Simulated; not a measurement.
# 2H-MoSSe bilayer (2H stacking) in a perpendicular field

What dipole does a perpendicular field induce in the 2H-MoSSe bilayer (2H stacking), and does the gap follow? A positive field points along +c.

Method: plane-wave DFT, PBE-D3(BJ), built-in PAW, in the first sound run; inputs show where later runs differ.

Most raw output is cut from this account.

## 1. Set-up

The cell holds 6 atoms: 2 Se, 2 Mo and 2 S. Its edges and angles: a = 3.250 Å, b = 3.250 Å, c = 27.836 Å, α = 90.0°, β = 90.0°, γ = 120.0°. Regions: layer 1: 2H-MoSSe, 3 atoms (1 Se, 1 Mo and 1 S); layer 2: 2H-MoSSe, 3 atoms (1 Se, 1 Mo and 1 S). Vacuum lies along c.

## 2. Relaxing the slab

The starting cell is a guess, so the in-plane lattice and the atoms are relaxed first, with the slab cut off from its images along the normal. The program lengthens the vector along the normal by itself, so c and the volume that it reports differ from the typed ones.

The input, input.yaml:

```yaml
crystal:
  lattice:
    - [3.25, 0.0, 0.0]
    - [-1.625, 2.8145825623, 0.0]
    - [0.0, 0.0, 27.8361427565]
  atoms:
    - { symbol: Se, position: [0.3333333333, 0.6666666667, 0.3233206583] }
    - { symbol: Mo, position: [0.0, 0.0, 0.3882874707] }
    - { symbol: S, position: [0.3333333333, 0.6666666667, 0.4452151107] }
    - { symbol: Se, position: [0.0, 0.0, 0.5547848893] }
    - { symbol: Mo, position: [0.3333333333, 0.6666666667, 0.6197517018] }
    - { symbol: S, position: [0.0, 0.0, 0.6766793417] }
  periodic: [true, true, false]
kpoints:
  mp_grid: { grid: [12, 12, 1] }
hamiltonian:
  xc: pbe
  dispersion: d3bj
scf:
  occupations: { method: fermi_dirac, width: 0.05 }
  convergence: { dr2_threshold: 1.0e-09 }
relax:
  f_tol: 0.004
  max_steps: 90
  cell: {}
output:
  write_potential: true
  write_density: true
  volumetric_format: npy
```

Started as:

```bash
> dft run input.yaml --threads 4 --pin off --max-ram 6144MiB --backend cpu --events-out ev --progress --plain --runs-dir out
```

It took 77 s on 4 threads of Arm Neoverse V1, shared host; peak memory 0.87 GiB.

Step by step:

```
step  energy less that of the first step (eV)  largest force component (eV/Å)  volume (Å³)
   1                                   0.0000                          1.5474       397.66
   2                                   0.0185                          2.2811       392.03
   3                                  -0.2634                          0.3189       389.29
   4                                  -0.2786                          0.0463       389.09
   5                                  -0.2788                          0.0124       389.05
   6                                  -0.2788                          0.0027       389.02
  7*                                  -0.2785                          0.0027       389.02
```

Relaxation steps marked * repeat the geometry before them on a plane-wave basis chosen anew for their cell, so energy and pressure can jump there. Relaxation step 2 was tried and not accepted.

The run keeps the 6 symmetry operations that it works with, so distortions that break them were not tested.

| cell as run | before | after | change |
| --- | --- | --- | --- |
| a (Å) | 3.250 | 3.215 | -1.1 % |
| b (Å) | 3.250 | 3.215 | -1.1 % |

The atoms that moved most (Å, along periodic axes as changes of fractional coordinates times the final cell, across vacuum about the mean position):

```
atom     dx     dy      dz  length
 Se1  0.000  0.000   0.198   0.198
  S6  0.000  0.000  -0.181   0.181
 Mo5  0.000  0.000  -0.131   0.131
 Mo2  0.000  0.000   0.099   0.099
  S3  0.000  0.000   0.047   0.047
 Se4  0.000  0.000  -0.031   0.031
```

The relaxed structure:

```cif
data_structure
_symmetry_space_group_name_H-M 'P 1'
_symmetry_Int_Tables_number 1
_cell_length_a 3.2145
_cell_length_b 3.2145
_cell_length_c 43.4723
_cell_angle_alpha 90.000
_cell_angle_beta 90.000
_cell_angle_gamma 120.000
_cell_volume 389.02
loop_
_atom_site_label
_atom_site_type_symbol
_atom_site_fract_x
_atom_site_fract_y
_atom_site_fract_z
_atom_site_occupancy
Se1 Se 0.33333 0.66667 0.21157 1
Mo2 Mo 0.00000 0.00000 0.25090 1
S3 S 0.33333 0.66667 0.28615 1
Se4 Se 0.00000 0.00000 0.35453 1
Mo5 Mo 0.33333 0.66667 0.39384 1
S6 S 0.00000 0.00000 0.42912 1
```

The lattice constant a goes from 3.250 to 3.215 Å.

## 3. Single point, field 0

A sawtooth potential applies the field, turning back in the middle of the vacuum. With the dipole correction the typed value is the field outside the slab. The induced dipole is small, so the SCF threshold is tight.

The cell differs from the one that the last finished run ended in (c 43.472 → 27.457 Å).

The input, input.yaml:

```yaml
crystal:
  lattice:
    - [3.214508644, 0.0, 0.0]
    - [-1.607254322, 2.7838461464, 0.0]
    - [0.0, 0.0, 27.4574221067]
  atoms:
    - { symbol: Se, position: [0.3333333333, 0.6666666667, 0.3277802251] }
    - { symbol: Mo, position: [0.0, 0.0, 0.3900399694] }
    - { symbol: S, position: [0.3333333333, 0.6666666667, 0.4458625747] }
    - { symbol: Se, position: [0.0, 0.0, 0.5541124515] }
    - { symbol: Mo, position: [0.3333333333, 0.6666666667, 0.6163526806] }
    - { symbol: S, position: [0.0, 0.0, 0.6722197749] }
kpoints:
  mp_grid: { grid: [18, 18, 1] }
  band_path:
    path: [[0, 0, 0], [0.5, 0, 0], [0.33333333, 0.33333333, 0], [0, 0, 0]]
    npoints: 16
hamiltonian:
  xc: pbe
  dispersion: d3bj
scf:
  occupations: { method: fermi_dirac, width: 0.05 }
  convergence: { dr2_threshold: 1.0e-10 }
efield:
  axis: 3
  dipole_correction: true
  ramp_position: 0.97
  ramp_width: 0.06
  amplitude: 0
output:
  dos: { projected: true, e_range: [-6, 5] }
  bader: true
  write_potential: true
  write_density: true
  volumetric_format: npy
  elf: true
```

It took 32 s on 4 threads; peak memory 0.83 GiB.

Numbers from this step:

- dipole along the normal: -0.06948 e·Å
- gap along the path: 0.8704 eV
- smallest direct gap along the path: 1.047 eV
- step between the vacuum levels: 1.405 eV
- ionisation energy, upper face: 5.841 eV
- electron affinity, upper face: 4.971 eV
- ionisation energy, lower face: 4.436 eV
- gap, the smaller of path and mesh: 0.8704 eV

Running mean over a fixed 2.7 Å (it still follows the layers) of the planar mean; the ramp of the sawtooth is left out. Table of electron's electrostatic potential energy less the Fermi level by z:

| z (Å) | electron's electrostatic potential energy less the Fermi level (eV) |
| --- | --- |
| 3.5 | 4.05 |
| 4.0 | 4.05 |
| 4.5 | 4.04 |
| 5.0 | 4.04 |
| 5.5 | 4.03 |
| 6.0 | 3.99 |
| 6.5 | 3.81 |
| 7.0 | 3.00 |
| 7.5 | 1.30 |
| 8.0 | -0.605 |
| 8.5 | -2.53 |
| 9.0 | -5.12 |
| 9.5 | -8.75 |
| 10.0 | -10.7 |
| 10.5 | -11.1 |
| 11.0 | -11.5 |
| 11.5 | -11.2 |
| 12.0 | -8.13 |
| 12.5 | -4.29 |
| 13.0 | -2.09 |
| 13.5 | -1.11 |
| 14.0 | -0.667 |
| 14.5 | -1.39 |
| 15.0 | -3.24 |
| 15.5 | -6.60 |
| 16.0 | -9.58 |
| 16.5 | -10.3 |
| 17.0 | -10.7 |
| 17.5 | -10.9 |
| 18.0 | -9.07 |
| 18.5 | -5.09 |
| 19.0 | -1.85 |
| 19.5 | 0.492 |
| 20.0 | 2.94 |
| 20.5 | 4.75 |
| 21.0 | 5.31 |
| 21.5 | 5.42 |
| 22.0 | 5.44 |
| 22.5 | 5.45 |
| 23.0 | 5.45 |
| 23.5 | 5.45 |
| 24.0 | 5.45 |

The density of states has structure finer than the step of the table below, so its rows give means over 0.25 eV, whole bins alone (the curve runs from -6 to 2.3 eV). Peaks (eV: height): -4.180: 11.1, -3.520: 12.5, -2.500: 14.3, -1.700: 13.9, 1.360: 11.1, 1.940: 14.8, 1.990: 12.1.

The density of states by energy, zero at the Fermi level of the run, which the smearing sets inside the gap; means over each step:

```csv
energy (eV),density of states (states/eV a cell)
-5.75,3.54
-5.50,6.02
-5.25,2.96
-5.00,5.76
-4.75,2.70
-4.50,6.34
-4.25,6.40
-4.00,4.56
-3.75,4.80
-3.50,6.38
-3.25,3.72
-3.00,5.21
-2.75,5.35
-2.50,5.82
-2.25,6.03
-2.00,4.48
-1.75,6.93
-1.50,3.07
-1.25,3.64
-1.00,3.33
-0.75,1.73
-0.50,0.470
-0.25,0
0.00,0
0.25,0
0.50,1.30
0.75,4.04
1.00,2.91
1.25,7.40
1.50,6.31
1.75,6.40
2.00,8.24
```

Projected DOS per atom over height of the atomic layer and energy from the Fermi level. Layers: Se Mo S Se Mo S from below.

Values in states/eV, 22 rows by 6 columns, each cell a mean:
```
0.40 0.87 0.44 0.64 2.25 0.90
0.50 1.40 0.72 0.69 2.66 0.61
0.73 2.64 0.76 0.51 1.90 0.28
0.64 2.39 0.39 0.12 0.31 0.05
0.68 1.87 0.33 0.05 0.13 0.02
0.00 0.00 0.00 0.00 0.00 0.00
0.00 0.00 0.00 0.00 0.00 0.00
0.00 0.03 0.03 0.06 0.30 0.07
0.01 0.10 0.08 0.33 1.48 0.54
0.08 0.53 0.18 0.53 1.50 0.74
0.41 1.71 0.57 0.87 0.72 0.47
0.46 1.01 0.48 1.15 0.98 0.84
1.22 0.92 0.63 1.30 0.76 1.03
1.26 1.10 0.89 0.51 0.83 0.70
1.00 0.57 0.86 0.45 0.80 0.63
0.54 0.90 0.79 0.93 1.33 1.35
0.50 0.87 0.73 0.59 0.66 0.78
0.84 1.09 1.07 1.01 1.15 1.41
0.80 0.74 0.80 0.51 0.40 0.44
1.07 1.06 1.22 0.35 0.34 0.44
0.52 0.45 0.52 0.94 1.19 1.31
0.45 0.35 0.43 0.97 0.78 0.52
```
Columns: height of the atomic layer (Å) from 9 to 18.5 (not evenly spaced); rows upwards: energy from the Fermi level (eV) from -5.96 to 2.32.

The electronic bands at the labelled points (eV, zero at the Fermi level of the run, which the smearing sets inside the gap):

```
  point  band 33  band 34  band 35  band 36  band 37  band 38  band 39  band 40
      Γ    -1.69    -1.69    -1.01    -0.39     1.67     1.67     2.03     2.03
halfway    -2.07    -1.93    -1.77    -1.24     0.73     1.18     1.38     1.84
      M    -1.89    -1.86    -1.24    -1.20     1.00     1.38     1.64     2.06
halfway    -2.81    -2.47    -1.44    -0.79     0.87     1.49     1.70     1.99
      K    -3.18    -2.69    -1.20    -0.56     0.48     1.13     1.48     2.18
halfway    -2.31    -1.80    -1.73    -1.15     0.48     1.08     1.18     1.67
      Γ    -1.69    -1.69    -1.01    -0.39     1.67     1.67     2.03     2.03
```

Valence density in the ca plane at fractional y = 0.667, with atoms of Se and S and Mo within 0.2 Å of it. It is the smooth field of the valence electrons, not physical close to the nuclei.

Ten steps, logarithmic in the rise over the least value, from '0' (0 e/Å³) to '9' (25 e/Å³), each cell a mean:
```
00000000000000000001111222211100000122211111
00000000000000000001111222211100000122211111
00000000000000000012221122222211000112212222
00000000000000000135542111233332000011124554
00000000000000001258963111233232100001135666
00000000000000001259973111232232100001135676
00000000000000000135642111233332100011124564
00000000000000000112222122222211000112212332
```
Columns run along c (16.0 Å, from fractional 0.07 to 0.65 of the cell), rows up along a (3.2 Å). Atoms in or near the plane, at fractional coordinates: Se at (0.33, 0.33), S at (0.45, 0.33), Mo at (0.62, 0.33).

ELF in the ca plane at fractional y = 0.667, with atoms of Se and S and Mo within 0.2 Å of it. It is the smooth field of the valence electrons, not physical close to the nuclei.

Ten even steps from '0' (0.00) to '9' (0.91), each cell a mean:
```
00000000000012234212321233100267777532257888
00000000000001233212321222100367777532357888
00000000001356777632223677630146776322235776
00000000014789877763137888982013443357633442
00000000136899733663247525995000122576763210
00000000136899733663247514995000122575673210
00000000024799877763237878983012343367742332
00000000001367777642224788741135665323325665
```
Columns run along c (16.0 Å, from fractional 0.13 to 0.71 of the cell), rows up along a (3.2 Å). Atoms in or near the plane, at fractional coordinates: Se at (0.33, 0.33), S at (0.45, 0.33), Mo at (0.62, 0.33).

Electrostatic potential energy in the ca plane at fractional y = 0.667, with atoms of Se and S and Mo within 0.2 Å of it. With pseudopotentials it is smooth inside the atoms' cores, unlike the true potential.

Ten even steps from '0' (-43 eV) to '9' (8 eV), each cell a mean:
```
99999999999999999999988755789999999876788888
99999999999999999999998755789999999876788888
99999999999999999987778777888889999988887667
99999999999999999865557888863358999999873112
99999999999999999756755898722226999999850000
99999999999999999757765898722226999999850000
99999999999999999855556888852248999999872001
99999999999999999987678877887789999988887556
```
Columns run along c (16.0 Å, from fractional 0.07 to 0.65 of the cell; values clipped at the 3rd and 97th percentile), rows up along a (3.2 Å). Atoms in or near the plane, at fractional coordinates: Se at (0.33, 0.33), S at (0.45, 0.33), Mo at (0.62, 0.33).

The gap is 0.87 eV, with the valence edge 5.84 eV and the conduction edge 4.97 eV under the upper vacuum level.

## 4. Atoms held, field 0.03 V/Å

input.yaml: that of step 3 with these lines changed.

```diff
@@ -28,6 +28,4 @@
   ramp_width: 0.06
-  amplitude: 0
+  amplitude: 0.03
 output:
-  dos: { projected: true, e_range: [-6, 5] }
-  bader: true
   write_potential: true
@@ -35,2 +33 @@
   volumetric_format: npy
-  elf: true
```

Run time: 24 s. Hardware: 4 threads; peak memory 0.8 GiB.

The dipole is -0.0534 e·Å, 0.0160 e·Å from its value without field, and the gap 0.853 eV.

## 5. Single point, field -0.03 V/Å

input.yaml: that of step 4 with these lines changed.

```diff
@@ -28,3 +28,3 @@
   ramp_width: 0.06
-  amplitude: 0.03
+  amplitude: -0.03
 output:
```

Elapsed: 22 s, on 4 threads; peak memory 0.8 GiB; 88 s of CPU time.

The dipole is -0.0855 e·Å, -0.0160 e·Å from its value without field, and the gap 0.887 eV.

## 6. Atoms held, field 0.15 V/Å

input.yaml: that of step 5 with these lines changed.

```diff
@@ -28,3 +28,3 @@
   ramp_width: 0.06
-  amplitude: -0.03
+  amplitude: 0.15
 output:
```

It took 24 s on 4 threads; peak memory 0.8 GiB; 94 s of CPU time.

The dipole is 0.0108 e·Å, 0.0802 e·Å from its value without field, and the gap 0.780 eV.

## 7. Atoms held, field 0.25 V/Å

input.yaml: that of step 6 with these lines changed.

```diff
@@ -28,3 +28,3 @@
   ramp_width: 0.06
-  amplitude: 0.15
+  amplitude: 0.25
 output:
```

Elapsed: 23 s, on 4 threads; peak memory 0.8 GiB; 92 s of CPU time.

The dipole is 0.0643 e·Å, 0.134 e·Å from its value without field, and the gap 0.715 eV.

## 8. Single point, field -0.25 V/Å

input.yaml: that of step 7 with these lines changed.

```diff
@@ -28,4 +28,6 @@
   ramp_width: 0.06
-  amplitude: 0.25
+  amplitude: -0.25
 output:
+  dos: { projected: true, e_range: [-6, 5] }
+  bader: true
   write_potential: true
@@ -33 +35,2 @@
   volumetric_format: npy
+  elf: true
```

Elapsed: 33 s, on 4 threads; peak memory 0.82 GiB; 2.2 min of CPU time.

The dipole is -0.203 e·Å, -0.134 e·Å from its value without field, and the gap 0.994 eV.

## 9. Response, atoms held

This step: plane-wave DFT, PBE-D3(BJ), built-in PAW; response to a field along the normal, atoms held.

The dipoles give the slope, and the difference of two potentials shows where the field is screened.

Numbers from this step:

```
equivalent conductor thickness p/(ε₀AE) : 10.81 Å
distance between the outer atoms        : 9.457 Å
```

Dipole of the cell against applied field:

```
applied field (V/Å)  dipole of the cell (e·Å)
             -0.250                    -0.203
             -0.030                   -0.0855
              0.000                   -0.0695
              0.030                   -0.0534
              0.150                    0.0108
              0.250                    0.0643
```

Local field over the applied field, running mean. From the potentials at -0.03 and 0.03 V/Å; running mean over 2.5 Å. The local field over applied field by z:

| z (Å) | local field over applied field |
| --- | --- |
| 4.5 | 0.998 |
| 5.0 | 0.995 |
| 5.5 | 0.985 |
| 6.0 | 0.960 |
| 6.5 | 0.899 |
| 7.0 | 0.781 |
| 7.5 | 0.619 |
| 8.0 | 0.443 |
| 8.5 | 0.270 |
| 9.0 | 0.136 |
| 9.5 | 0.0670 |
| 10.0 | 0.0397 |
| 10.5 | 0.0305 |
| 11.0 | 0.0387 |
| 11.5 | 0.0575 |
| 12.0 | 0.0942 |
| 12.5 | 0.160 |
| 13.0 | 0.222 |
| 13.5 | 0.249 |
| 14.0 | 0.243 |
| 14.5 | 0.199 |
| 15.0 | 0.128 |
| 15.5 | 0.0713 |
| 16.0 | 0.0443 |
| 16.5 | 0.0336 |
| 17.0 | 0.0354 |
| 17.5 | 0.0550 |
| 18.0 | 0.0933 |
| 18.5 | 0.186 |
| 19.0 | 0.335 |
| 19.5 | 0.511 |
| 20.0 | 0.684 |
| 20.5 | 0.833 |
| 21.0 | 0.929 |
| 21.5 | 0.974 |
| 22.0 | 0.991 |
| 22.5 | 0.997 |
| 23.0 | 0.999 |

Electrons, planar mean, per unit field. The induced electron density by z:

```csv
z (Å),induced electron density (e/Å³ per V/Å)
4.5,7.2e-6
5.0,2.2e-5
5.5,6.7e-5
6.0,1.9e-4
6.5,5.2e-4
7.0,0.00128
7.5,0.00270
8.0,0.00356
8.5,0.00153
9.0,8.2e-4
9.5,4.7e-4
10.0,-7.1e-4
10.5,3.8e-5
11.0,2.3e-4
11.5,8.2e-5
12.0,-6.8e-4
12.5,-8.4e-4
13.0,-0.00189
13.5,-6.7e-4
14.0,0.00140
14.5,0.00157
15.0,7.9e-4
15.5,5.4e-4
16.0,-3.4e-4
16.5,-3.2e-4
17.0,1.7e-4
17.5,3.1e-4
18.0,-5.3e-4
18.5,-9.0e-4
19.0,-0.00232
19.5,-0.00356
20.0,-0.00215
20.5,-9.1e-4
21.0,-3.4e-4
21.5,-1.2e-4
22.0,-4.0e-5
22.5,-1.3e-5
23.0,-4.1e-6
```

The smaller of the gaps on the path and on the k-mesh, counted as 0 under 0.03 eV. The gap by applied field:

| applied field (V/Å) | gap (eV) |
| --- | --- |
| -0.250 | 0.994 |
| -0.030 | 0.887 |
| 0.000 | 0.870 |
| 0.030 | 0.853 |
| 0.150 | 0.780 |
| 0.250 | 0.715 |

By hand: between -0.03 and 0.03 V/Å the dipole changes by 0.03207 e·Å, a slope of 0.5344 e·Å²/V. A perfect conductor of thickness t has p = ε₀AEt, so t = 180.95 × 0.5344 / 8.949 = 10.81 Å (e/ε₀ = 180.95 V·Å, A in Å²).

The induced dipole is that of a conductor 10.81 Å thick.

## 10. Relaxing in the field, field 0.1 V/Å

This step: plane-wave DFT, PBE-D3(BJ), built-in PAW.

Now the atoms may follow the field. A weak field makes forces of meV/Å to tens of meV/Å, so the force tolerance is set well below the usual one.

input.yaml, the sections that differ from step 8:

```yaml
kpoints:
  mp_grid: { grid: [12, 12, 1] }
efield:
  axis: 3
  dipole_correction: true
  ramp_position: 0.97
  ramp_width: 0.06
  amplitude: 0.1
relax:
  f_tol: 0.001
  max_steps: 60
output:
  write_potential: true
  write_density: true
  volumetric_format: npy
# crystal, hamiltonian, scf: as in step 8
```

Wall time 22 s (4 threads); peak memory 0.63 GiB.

Hardly anything moved in the relaxation; the energy changed by under 0.2 meV an atom.

Numbers from this step:

```yaml
dipole_along_the_normal: -0.01594 e·Å
```

The relaxation took 4 steps and lowered the energy by 4.1e-6 eV; the largest force on the free atoms ends at 1.3e-4 eV/Å.

The dipole is -0.0159 e·Å, 0.0535 e·Å from its value without field, and the gap on the mesh 0.812 eV.

## 11. Field on, atoms free, field -0.1 V/Å

The opposite sign, again from the field-free geometry; the difference of the two cancels what relaxes without a field.

input.yaml: that of step 10 with these lines changed.

```diff
@@ -25,3 +25,3 @@
   ramp_width: 0.06
-  amplitude: 0.1
+  amplitude: -0.1
 relax:
```

Wall time 26 s (4 threads); peak memory 0.63 GiB; 99 s of CPU time.

Hardly anything moved in the relaxation; the energy changed by under 0.2 meV an atom.

This step gave:

- dipole along the normal: -0.1230 e·Å

The relaxation took 5 steps and lowered the energy by 4.2e-6 eV; the largest force on the free atoms ends at 2.9e-5 eV/Å.

The dipole is -0.123 e·Å, -0.0535 e·Å from its value without field, and the gap on the mesh 0.926 eV.

(Part 1 of 2 ends here.)

[Logs are printed without paths, hosts, clocks, repeated set-up lines and the standing remarks that a program may print on its own settings, such as how far it seeks lower states.]

[Hosts, paths, dates, database ids (printed as entryN), source tags and the programs' standing remarks are cut or masked in the printed files.]

[Maps of the electrostatic potential energy from the program leave out the sawtooth potential of an applied field or a dipole correction, so their vacuum need not be flat; planar profiles and work functions include it.]

[The density of states shown here was stored with 400 of the rows of the run's finer table, so its peaks can read low, often by over a quarter, or be missed, and its means over a window can be off by a tenth or more.]
